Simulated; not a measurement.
# The stack of 1T-BiSeCl under alpha-In2Se3 ferroelectric layer, shifted by two thirds of the diagonal between two gates, part 2 of 3

Aim: screening and gap of the neutral stack of 1T-BiSeCl under alpha-In2Se3 ferroelectric layer, shifted by two thirds of the diagonal between oppositely charged gates.

Plane-wave DFT, PBEsol-D3(BJ), built-in PAW (the session's first sound run).

So far. Step 2 (Relaxing the slab): The lattice constant a goes from 4.122 to 3.999 Å.

## (3) Gated layer, displacement field 0, start network

The slab is cut off from its images along the normal. Two sheets of opposite charge stand for the gates, so the stack stays neutral in a displacement field; barriers ahead of the sheets keep electrons from leaking to them. The uncharged case sets the zero.

The cell differs from the one that the last finished run ended in (c 57.039 → 55.642 Å).

File input.yaml:

```yaml
crystal:
  lattice:
    - [3.9991927425, 0.0, 0.0]
    - [-1.9995963713, 3.4634025097, 0.0]
    - [0.0, 0.0, 55.6424633187]
  atoms:
    - { symbol: Cl, position: [0.6666666667, 0.3333333333, 0.3863955461] }
    - { symbol: Bi, position: [0.0, 0.0, 0.417522627] }
    - { symbol: Se, position: [0.3333333333, 0.6666666667, 0.4464416967] }
    - { symbol: Se, position: [0.6666666667, 0.3333333333, 0.4929524173] }
    - { symbol: In, position: [0.0, 0.0, 0.5153817809] }
    - { symbol: Se, position: [0.0, 0.0, 0.5603157557] }
    - { symbol: In, position: [0.3333333333, 0.6666666667, 0.5898442479] }
    - { symbol: Se, position: [0.6666666667, 0.3333333333, 0.6136044539] }
  periodic: [true, true, false]
  symmetry: { detect: true }
kpoints:
  mp_grid: { grid: [24, 24, 1] }
  band_path:
    path: [[0, 0, 0], [0.5, 0, 0], [0.33333333, 0.33333333, 0], [0, 0, 0]]
    npoints: 16
hamiltonian:
  xc: pbesol
  dispersion: d3bj
scf:
  occupations: { method: fermi_dirac, width: 0.02585 }
  convergence: { dr2_threshold: 1.0e-10 }
output:
  forces: true
  eigenvalues: true
  dos: { projected: true, e_range: [-3, 3], de: 0.01 }
  write_potential: true
  write_density: true
  volumetric_format: npy
  elf: true
external_charges:
  - { charge: 0, barrier: 10, axis: 3, height: 37.642, sigma: 0.25 }
  - { charge: 0, barrier: 10, axis: 3, height: 18.0, sigma: 0.25 }
```

On the command line:

```sh
dft run input.yaml --threads 4 --pin off --max-ram 12288MiB --backend cpu --events-out ev --progress --plain --runs-dir out
```

Numbers of over 12 decimals in the logs are rounded to 6 here.

What it wrote:

```text
[...]
Crystal: 8 atoms, lattice volume = 770.693 Å³
Basis set: ecut = 420 eV, 15161 PW (Γ), exchange–correlation on 54×54×750 points (8 copies of the dense FFT grid, shifted against one another)
Bands: 68, of which v1, the nominal top of the filled ones, is band 56 counted from 1 (55 counted from 0)
Symmetry: 6 space group operations
[...]
k-points: 61 of 576 (time reversal used)
[...]
SCF iter   1: F=—  HF=-46056.883541 eV  |F-HF|=—  |Δ(HF+E_count)|=         —  Δρ=1.97e-3  dr2=1.11e-1  ethr=1.77e-3  ⟨swp⟩=17.3  Hψ=30139  notcnv=0  defer=64
[...]
SCF iter  14: F=-46056.859978 eV  HF=-46056.859978 eV  |F-HF|=8.15e-10  |Δ(HF+E_count)|=   1.47e-9  Δρ=7.80e-8  dr2=7.16e-11  ethr=1.00e-12  ⟨swp⟩=24.9  Hψ=41489  notcnv=0
SCF 1 converged in 14 iterations: F = -46056.859978 eV  dr2 = 7.16e-11
[...]
NSCF: frozen V_eff on 49 k-points
[...]
SCF converged after 14 iterations
Free energy (F): -46056.859978 eV
[...]
Internal energy: -46056.859977 eV  (E = F + TS)
E sigma→0 (E₀):  -46056.859978 eV
Entropy (-TS):   -0.000000 eV (-0.000 meV/atom)
Fermi energy:    -5.673177 eV
[...]
--- Forces (eV/Å), atoms and charges each counted from 1 ---
  atom   1  Cl     0.00000000     0.00000000     0.00124173
  atom   2  Bi    -0.00000000    -0.00000000     0.00095872
  atom   3  Se     0.00000000     0.00000000     0.00072385
  atom   4  Se     0.00000000    -0.00000000    -0.00143827
  atom   5  In     0.00000000    -0.00000000    -0.00160881
  atom   6  Se    -0.00000000     0.00000000     0.00137774
  atom   7  In     0.00000000     0.00000000     0.00089807
  atom   8  Se     0.00000000     0.00000000    -0.00700593
  external charge   1     0.00000000     0.00000000     0.00719755
  external charge   2     0.00000000     0.00000000    -0.00234414
  max |Σ_I F_I| component, the external charges' with the atoms': 5.10e-7 eV/Å
--- Band table (eV; the first three rows and the last of 61) ---
  k-point 0: bands = [... 52 lower, -6.4199, -6.4199, -6.0579, -6.0579, -5.4412, -4.5873, -3.9138, -3.9138, ... 8 higher]
  k-point 1: bands = [... 52 lower, -6.5247, -6.4702, -6.1342, -6.0390, -5.3241, -4.5856, -3.8966, -3.8858, ... 8 higher]
  k-point 2: bands = [... 52 lower, -6.6420, -6.5931, -6.3187, -6.0067, -5.0567, -4.5476, -3.8152, -3.8070, ... 8 higher]
  k-point 60: bands = [... 52 lower, -8.0629, -7.7980, -7.4495, -6.3682, -3.8273, -3.6293, -3.6244, -3.0591, ... 8 higher]
```

It took 4 min on 4 threads of Arm Neoverse V1, shared host; peak memory 3.3 GiB; 16 min of CPU time.

The column dr2 measures how far the density is from self-consistency, as an energy; F and HF (Harris–Foulkes) agree once it is small.

This step gave:

* gap along the path: 0.5437 eV
* smallest direct gap along the path: 0.6168 eV
* gap, the smaller of path and mesh: 0.5437 eV
* potential beyond the upper barrier and gate, less the barrier, from the Fermi level: 5.996 eV

Running mean over a fixed 2.5 Å (it still follows the layers) of the planar mean; beyond a gate it holds the 10 eV model barrier. The electron's electrostatic potential energy less the Fermi level by z:

| z (Å) | electron's electrostatic potential energy less the Fermi level (eV) |
| --- | --- |
| 6 | 15.4 |
| 8 | 15.4 |
| 10 | 15.4 |
| 12 | 15.4 |
| 14 | 15.4 |
| 16 | 15.3 |
| 18 | 10.3 |
| 20 | 3.88 |
| 22 | -4.89 |
| 24 | -7.36 |
| 26 | 0.0354 |
| 28 | -5.29 |
| 30 | -1.07 |
| 32 | -3.61 |
| 34 | -2.48 |
| 36 | 5.16 |
| 38 | 12.4 |
| 40 | 16.0 |
| 42 | 16.0 |
| 44 | 16.0 |
| 46 | 16.0 |
| 48 | 16.0 |
| 50 | 16.0 |

The density of states has structure finer than the step of the table below, so its rows give means over 0.2 eV, whole bins alone (the curve runs from -3 to 2.23 eV). Peaks (eV: height): -2.80: 26.9, -1.84: 13.9, -1.09: 10.8, -0.71: 14.1, 1.74: 15.1, 1.96: 9.75, 2.22: 10.4.

The density of states by energy, zero at the Fermi level of the run, which the smearing sets inside the gap; means over each step:

| energy (eV) | density of states (states/eV a cell) |
| --- | --- |
| -2.8 | 8.66 |
| -2.6 | 6.68 |
| -2.4 | 6.93 |
| -2.2 | 6.14 |
| -2.0 | 4.46 |
| -1.8 | 8.79 |
| -1.6 | 4.39 |
| -1.4 | 3.20 |
| -1.2 | 4.36 |
| -1.0 | 4.20 |
| -0.8 | 4.79 |
| -0.6 | 3.87 |
| -0.4 | 2.91 |
| -0.2 | 0.00276 |
| 0.0 | 0 |
| 0.2 | 0.0181 |
| 0.4 | 0.129 |
| 0.6 | 0.173 |
| 0.8 | 0.287 |
| 1.0 | 1.76 |
| 1.2 | 2.74 |
| 1.4 | 2.52 |
| 1.6 | 4.78 |
| 1.8 | 7.42 |
| 2.0 | 6.66 |

Projected DOS per atom over height of the atomic layer and energy from the Fermi level. Layers: Cl Bi Se Se In Se In Se from below.

Ten even steps from '_' (0.00 states/eV) to '@' (2.66 states/eV), each cell a mean:
```
..##--..::..::..
..##::::==..::..
..**::--==..::..
__::..__..______
__==......______
__..____________
________________
________________
________________
________________
__________..__..
__________++__**
__________##__@@
______..__--__##
______..__--..##
____....__::__--
::::++--__==..==
--..++==__--..::
....====__--..--
--..##**..--..::
==..**==..--..::
**__%%==..--..::
```
Columns: height of the atomic layer (Å) from 21.5 to 34.1 (not evenly spaced); rows upwards: energy from the Fermi level (eV) from -2.98 to 2.22.

The electronic bands at the labelled points (eV, zero at the Fermi level of the run, which the smearing sets inside the gap):

| point | band 53 | band 54 | band 55 | band 56 | band 57 | band 58 | band 59 | band 60 |
| --- | --- | --- | --- | --- | --- | --- | --- | --- |
| Γ | -0.75 | -0.75 | -0.38 | -0.38 | 0.23 | 1.09 | 1.76 | 1.76 |
| halfway | -1.61 | -1.54 | -1.08 | -0.36 | 1.13 | 1.79 | 2.24 | 2.35 |
| M | -2.16 | -1.90 | -1.09 | -0.51 | 0.93 | 1.36 | 1.90 | 2.28 |
| halfway | -2.37 | -1.84 | -1.45 | -0.71 | 1.62 | 1.66 | 2.18 | 2.53 |
| K | -2.39 | -2.12 | -1.78 | -0.70 | 1.85 | 2.04 | 2.05 | 2.61 |
| halfway | -1.62 | -1.34 | -1.04 | -0.82 | 1.63 | 1.96 | 2.02 | 2.47 |
| Γ | -0.75 | -0.75 | -0.38 | -0.38 | 0.23 | 1.09 | 1.76 | 1.76 |

Valence density in the ca plane at fractional y = 1.000, with atoms of Bi and In and Se within 0.2 Å of it. It is the smooth field of the valence electrons, not physical close to the nuclei.

Values in e/Å³, 6 rows by 16 columns, each cell a mean:
```
 0  0  0  0  0  0  1  4  1  0  0  0  4  2  1  8
 0  0  0  0  0  0  0  1  0  0  0  0  0  0  0  0
 0  0  0  0  0  0  0  0  0  0  0  0  0  0  0  0
 0  0  0  0  0  0  0  0  0  0  0  0  0  0  0  0
 0  0  0  0  0  0  0  1  0  0  0  0  1  1  0  1
 0  0  0  0  0  0  2  6  1  0  0  0  6  3  2 15
```
Columns run along c (16.0 Å, from fractional 0.29 to 0.58 of the cell), rows up along a (4.0 Å). Atoms in or near the plane, at fractional coordinates: Bi at (0.42, 0.00), In at (0.52, 0.00), Se at (0.56, 0.00).

Electrostatic potential energy in the ca plane at fractional y = 1.000, with atoms of Bi and In and Se within 0.2 Å of it. With pseudopotentials it is smooth inside the atoms' cores, unlike the true potential.

Ten even steps from '0' (-50 eV) to '9' (10 eV), each cell a mean:
```
99999988888888877500002577888877520003654564
99999988888888877631015677888877642135775444
99999988888888877765556777788877766667777767
99999988888888777777777777778777777777788877
99999988888888777777777777777777777777888887
99999988888888777777777777777777777777888887
99999988888888877776667777788777777777777777
99999988888888877653246777888877764456776555
99999988888888877520003677888877630014664454
99999988888888877400001577888877510002654665
```
Columns run along c (16.0 Å, from fractional 0.29 to 0.58 of the cell; values clipped at the 3rd and 97th percentile), rows up along a (4.0 Å). Atoms in or near the plane, at fractional coordinates: Bi at (0.42, 0.00), In at (0.52, 0.00), Se at (0.56, 0.00).

ELF in the ca plane at fractional y = 1.000, with atoms of Bi and In and Se within 0.2 Å of it. It is the smooth field of the valence electrons, not physical close to the nuclei.

Values, 6 rows by 16 columns, each cell a mean:
```
0.00 0.00 0.00 0.00 0.01 0.07 0.39 0.25 0.29 0.08 0.03 0.17 0.14 0.19 0.65 0.59
0.00 0.00 0.00 0.01 0.16 0.33 0.25 0.36 0.38 0.33 0.11 0.41 0.27 0.22 0.52 0.73
0.00 0.00 0.00 0.04 0.40 0.71 0.32 0.17 0.59 0.56 0.21 0.64 0.46 0.11 0.11 0.20
0.00 0.00 0.00 0.03 0.35 0.64 0.27 0.21 0.55 0.52 0.19 0.61 0.42 0.14 0.21 0.36
0.00 0.00 0.00 0.01 0.09 0.19 0.30 0.39 0.32 0.23 0.07 0.30 0.23 0.24 0.60 0.78
0.00 0.00 0.00 0.00 0.01 0.08 0.40 0.21 0.30 0.06 0.02 0.16 0.10 0.16 0.63 0.43
```
Columns run along c (16.0 Å, from fractional 0.29 to 0.58 of the cell), rows up along a (4.0 Å). Atoms in or near the plane, at fractional coordinates: Bi at (0.42, 0.00), In at (0.52, 0.00), Se at (0.56, 0.00).

The gap, the smaller of path and mesh, is 0.544 eV.

## (4) Gated layer, displacement field 0.543 V/nm

Edit input.yaml of step 3 so:

```diff
@@ -30,3 +30,2 @@
   eigenvalues: true
-  dos: { projected: true, e_range: [-3, 3], de: 0.01 }
   write_potential: true
@@ -34,5 +33,6 @@
   volumetric_format: npy
-  elf: true
 external_charges:
   - { charge: 0, barrier: 10, axis: 3, height: 37.642, sigma: 0.25 }
+  - { charge: -0.004155, axis: 3, height: 39.142, sigma: 0.5 }
   - { charge: 0, barrier: 10, axis: 3, height: 18.0, sigma: 0.25 }
+  - { charge: 0.004155, axis: 3, height: 16.5, sigma: 0.5 }
```

What it wrote:

```text
[...]
Crystal: 8 atoms, lattice volume = 770.693 Å³
Basis set: ecut = 420 eV, 15161 PW (Γ), exchange–correlation on 54×54×750 points (8 copies of the dense FFT grid, shifted against one another)
Bands: 68, of which v1, the nominal top of the filled ones, is band 56 counted from 1 (55 counted from 0)
Symmetry: 6 space group operations
[...]
k-points: 61 of 576 (time reversal used)
[...]
SCF iter   1: F=—  HF=-46058.184705 eV  |F-HF|=—  |Δ(HF+E_count)|=         —  Δρ=1.67e-2  dr2=5.38e0  ethr=3.10e-3  ⟨swp⟩=16.3  Hψ=28485  notcnv=0  defer=14
[...]
SCF iter  21: F=-46056.856320 eV  HF=-46056.856320 eV  |F-HF|=1.89e-10  |Δ(HF+E_count)|=   2.29e-9  Δρ=3.68e-8  dr2=2.08e-11  ethr=1.00e-12  ⟨swp⟩=27.6  Hψ=40664  notcnv=0
SCF 1 converged in 21 iterations: F = -46056.856320 eV  dr2 = 2.08e-11
[...]
SCF converged after 21 iterations
Free energy (F): -46056.856320 eV
[...]
Internal energy: -46056.856320 eV  (E = F + TS)
E sigma→0 (E₀):  -46056.856320 eV
Entropy (-TS):   -0.000001 eV (-0.000 meV/atom)
Fermi energy:    -5.660458 eV
[...]
--- Forces (eV/Å), atoms and charges each counted from 1 ---
  atom   1  Cl    -0.00000000     0.00000000    -0.01244758
  atom   2  Bi    -0.00000000     0.00000000     0.01884180
  atom   3  Se     0.00000000     0.00000000    -0.00321701
  atom   4  Se    -0.00000000    -0.00000000    -0.00927703
  atom   5  In    -0.00000000     0.00000000     0.01228131
  atom   6  Se    -0.00000000    -0.00000000    -0.01145341
  atom   7  In     0.00000000     0.00000000     0.01418403
  atom   8  Se     0.00000000     0.00000000    -0.01343633
  external charge   1     0.00000000     0.00000000     0.00695621
  external charge   2     0.00000000     0.00000000    -0.00011287
  external charge   3     0.00000000     0.00000000    -0.00243099
  external charge   4     0.00000000     0.00000000     0.00011273
  max |Σ_I F_I| component, the external charges' with the atoms': 8.66e-7 eV/Å
--- Band table (eV; the first three rows and the last of 61) ---
  k-point 0: bands = [... 52 lower, -6.3904, -6.3904, -6.0218, -6.0218, -5.4497, -4.5740, -3.9260, -3.9260, ... 8 higher]
  k-point 1: bands = [... 52 lower, -6.4939, -6.4402, -6.0989, -6.0035, -5.3323, -4.5744, -3.9023, -3.8980, ... 8 higher]
  k-point 2: bands = [... 52 lower, -6.6243, -6.5623, -6.2853, -5.9720, -5.0641, -4.5401, -3.8192, -3.8191, ... 8 higher]
  k-point 60: bands = [... 52 lower, -8.0548, -7.7914, -7.4377, -6.3320, -3.8119, -3.6356, -3.6122, -3.0556, ... 8 higher]
```

It took 4.5 min on 4 threads; peak memory 2.8 GiB.

This step gave:

| Item | Value |
| --- | --- |
| gap along the path | 0.5014 eV |
| smallest direct gap along the path | 0.5721 eV |
| gap, the smaller of path and mesh | 0.5014 eV |
| potential beyond the upper barrier and gate, less the barrier, from the Fermi level | 6.233 eV |

The electronic bands at the labelled points (eV, zero at the Fermi level of the run, which the smearing sets inside the gap):

| point | band 53 | band 54 | band 55 | band 56 | band 57 | band 58 | band 59 | band 60 |
| --- | --- | --- | --- | --- | --- | --- | --- | --- |
| Γ | -0.73 | -0.73 | -0.36 | -0.36 | 0.21 | 1.09 | 1.73 | 1.73 |
| halfway | -1.59 | -1.54 | -1.06 | -0.34 | 1.11 | 1.79 | 2.24 | 2.33 |
| M | -2.14 | -1.91 | -1.07 | -0.48 | 0.92 | 1.37 | 1.90 | 2.29 |
| halfway | -2.36 | -1.86 | -1.43 | -0.69 | 1.61 | 1.67 | 2.18 | 2.51 |
| K | -2.39 | -2.13 | -1.78 | -0.67 | 1.85 | 2.02 | 2.05 | 2.60 |
| halfway | -1.63 | -1.33 | -1.02 | -0.80 | 1.61 | 1.94 | 2.01 | 2.47 |
| Γ | -0.73 | -0.73 | -0.36 | -0.36 | 0.21 | 1.09 | 1.73 | 1.73 |

The gap, the smaller of path and mesh, is 0.501 eV.

## (5) Gated layer, displacement field 1.09 V/nm

Edit input.yaml of step 4 so:

```diff
@@ -35,4 +35,4 @@
   - { charge: 0, barrier: 10, axis: 3, height: 37.642, sigma: 0.25 }
-  - { charge: -0.004155, axis: 3, height: 39.142, sigma: 0.5 }
+  - { charge: -0.00831, axis: 3, height: 39.142, sigma: 0.5 }
   - { charge: 0, barrier: 10, axis: 3, height: 18.0, sigma: 0.25 }
-  - { charge: 0.004155, axis: 3, height: 16.5, sigma: 0.5 }
+  - { charge: 0.00831, axis: 3, height: 16.5, sigma: 0.5 }
```

What it wrote:

```text
[...]
Crystal: 8 atoms, lattice volume = 770.693 Å³
Basis set: ecut = 420 eV, 15161 PW (Γ), exchange–correlation on 54×54×750 points (8 copies of the dense FFT grid, shifted against one another)
Bands: 68, of which v1, the nominal top of the filled ones, is band 56 counted from 1 (55 counted from 0)
Symmetry: 6 space group operations
[...]
k-points: 61 of 576 (time reversal used)
[...]
--- Band table (eV; the first three rows and the last of 61) ---
  k-point 0: bands = [... 52 lower, -6.3614, -6.3614, -5.9860, -5.9860, -5.4585, -4.5609, -3.9383, -3.9383, ... 8 higher]
  k-point 1: bands = [... 52 lower, -6.4634, -6.4106, -6.0640, -5.9683, -5.3408, -4.5635, -3.9103, -3.9098, ... 8 higher]
  k-point 2: bands = [... 52 lower, -6.6050, -6.5320, -6.2521, -5.9377, -5.0722, -4.5329, -3.8316, -3.8235, ... 8 higher]
  k-point 60: bands = [... 52 lower, -8.0464, -7.7880, -7.4231, -6.2961, -3.7977, -3.6470, -3.5956, -3.0518, ... 8 higher]
[key lines of the parts left out:]
SCF converged after 21 iterations
Free energy (F): -46056.850711 eV
Fermi energy:    -5.648047 eV
```

Elapsed: 4.6 min, on 4 threads; peak memory 2.8 GiB.

The gap, the smaller of path and mesh, is 0.459 eV.

## (6) Gated layer, displacement field 2.17 V/nm

Edit input.yaml of step 5 so:

```diff
@@ -30,2 +30,3 @@
   eigenvalues: true
+  dos: { projected: true, e_range: [-3, 3], de: 0.01 }
   write_potential: true
@@ -33,6 +34,7 @@
   volumetric_format: npy
+  elf: true
 external_charges:
   - { charge: 0, barrier: 10, axis: 3, height: 37.642, sigma: 0.25 }
-  - { charge: -0.00831, axis: 3, height: 39.142, sigma: 0.5 }
+  - { charge: -0.016621, axis: 3, height: 39.142, sigma: 0.5 }
   - { charge: 0, barrier: 10, axis: 3, height: 18.0, sigma: 0.25 }
-  - { charge: 0.00831, axis: 3, height: 16.5, sigma: 0.5 }
+  - { charge: 0.016621, axis: 3, height: 16.5, sigma: 0.5 }
```

What it wrote:

```text
[...]
Crystal: 8 atoms, lattice volume = 770.693 Å³
Basis set: ecut = 420 eV, 15161 PW (Γ), exchange–correlation on 54×54×750 points (8 copies of the dense FFT grid, shifted against one another)
Bands: 68, of which v1, the nominal top of the filled ones, is band 56 counted from 1 (55 counted from 0)
Symmetry: 6 space group operations
[...]
k-points: 61 of 576 (time reversal used)
[...]
--- Band table (eV; the first three rows and the last of 61) ---
  k-point 0: bands = [... 52 lower, -6.3048, -6.3048, -5.9155, -5.9155, -5.4770, -4.5352, -3.9632, -3.9632, ... 8 higher]
  k-point 1: bands = [... 52 lower, -6.4036, -6.3529, -5.9951, -5.8989, -5.3589, -4.5424, -3.9352, -3.9269, ... 8 higher]
  k-point 2: bands = [... 52 lower, -6.5612, -6.4725, -6.1863, -5.8701, -5.0897, -4.5192, -3.8565, -3.8328, ... 8 higher]
  k-point 60: bands = [... 52 lower, -8.0287, -7.7893, -7.3873, -6.2253, -3.7729, -3.6702, -3.5637, -3.0427, ... 8 higher]
[key lines of the parts left out:]
SCF converged after 21 iterations
Free energy (F): -46056.833636 eV
Fermi energy:    -5.624106 eV
```

Wall time 4.8 min (4 threads); peak memory 3.2 GiB; 19 min of CPU time.

The gap, the smaller of path and mesh, is 0.375 eV.

## (7) Gated layer, displacement field 4.34 V/nm

Edit input.yaml of step 6 so:

```diff
@@ -37,4 +37,4 @@
   - { charge: 0, barrier: 10, axis: 3, height: 37.642, sigma: 0.25 }
-  - { charge: -0.016621, axis: 3, height: 39.142, sigma: 0.5 }
+  - { charge: -0.033242, axis: 3, height: 39.142, sigma: 0.5 }
   - { charge: 0, barrier: 10, axis: 3, height: 18.0, sigma: 0.25 }
-  - { charge: 0.016621, axis: 3, height: 16.5, sigma: 0.5 }
+  - { charge: 0.033242, axis: 3, height: 16.5, sigma: 0.5 }
```

What it wrote:

```text
[...]
Crystal: 8 atoms, lattice volume = 770.693 Å³
Basis set: ecut = 420 eV, 15161 PW (Γ), exchange–correlation on 54×54×750 points (8 copies of the dense FFT grid, shifted against one another)
Bands: 68, of which v1, the nominal top of the filled ones, is band 56 counted from 1 (55 counted from 0)
Symmetry: 6 space group operations
[...]
k-points: 61 of 576 (time reversal used)
[...]
--- Band table (eV; the first three rows and the last of 61) ---
  k-point 0: bands = [... 52 lower, -6.1980, -6.1980, -5.7805, -5.7805, -5.5150, -4.4864, -4.0129, -4.0129, ... 8 higher]
  k-point 1: bands = [... 52 lower, -6.2905, -6.2439, -5.8630, -5.7661, -5.3969, -4.5041, -3.9849, -3.9629, ... 8 higher]
  k-point 2: bands = [... 52 lower, -6.4601, -6.3604, -6.0591, -5.7407, -5.1285, -4.4960, -3.9062, -3.8504, ... 8 higher]
  k-point 60: bands = [... 52 lower, -7.9904, -7.8136, -7.2992, -6.0899, -3.7376, -3.7171, -3.5062, -3.0180, ... 8 higher]
[key lines of the parts left out:]
SCF converged after 21 iterations
Free energy (F): -46056.776120 eV
Fermi energy:    -5.578847 eV
```

Elapsed: 4.9 min, on 4 threads; peak memory 3.2 GiB.

Running mean over a fixed 2.5 Å (it still follows the layers) of the planar mean; beyond a gate it holds the 10 eV model barrier. The electron's electrostatic potential energy less the Fermi level by z:

z (Å), electron's electrostatic potential energy less the Fermi level (eV) and a bar from the least value:
```
        6       13.3 #########################
        8       13.3 #########################
       10       13.3 #########################
       12       13.3 #########################
       14       13.3 #########################
       16       13.3 #########################
       18        8.9 ###################
       20        3.2 #############
       22       -5.1 ###
       24       -7.5 
       26       -0.1 #########
       28       -5.3 ###
       30       -1.0 ########
       32       -3.5 #####
       34       -2.3 ######
       36        5.8 ################
       38       13.8 #########################
       40       17.9 ##############################
       42       17.9 ##############################
       44       17.9 ##############################
       46       17.9 ##############################
       48       17.9 ##############################
       50       17.9 ##############################
```

The gap, the smaller of path and mesh, is 0.211 eV.

(Continued in part 3 of 3.)

[Logs are printed without paths, hosts, clocks, repeated set-up lines and the standing remarks that a program may print on its own settings, such as how far it seeks lower states.]

[Hosts, paths, dates, database ids (printed as entryN), source tags and the programs' standing remarks are cut or masked in the printed files.]

[Maps of the electrostatic potential energy from the program leave out the sawtooth potential of an applied field or a dipole correction, so their vacuum need not be flat; planar profiles and work functions include it.]
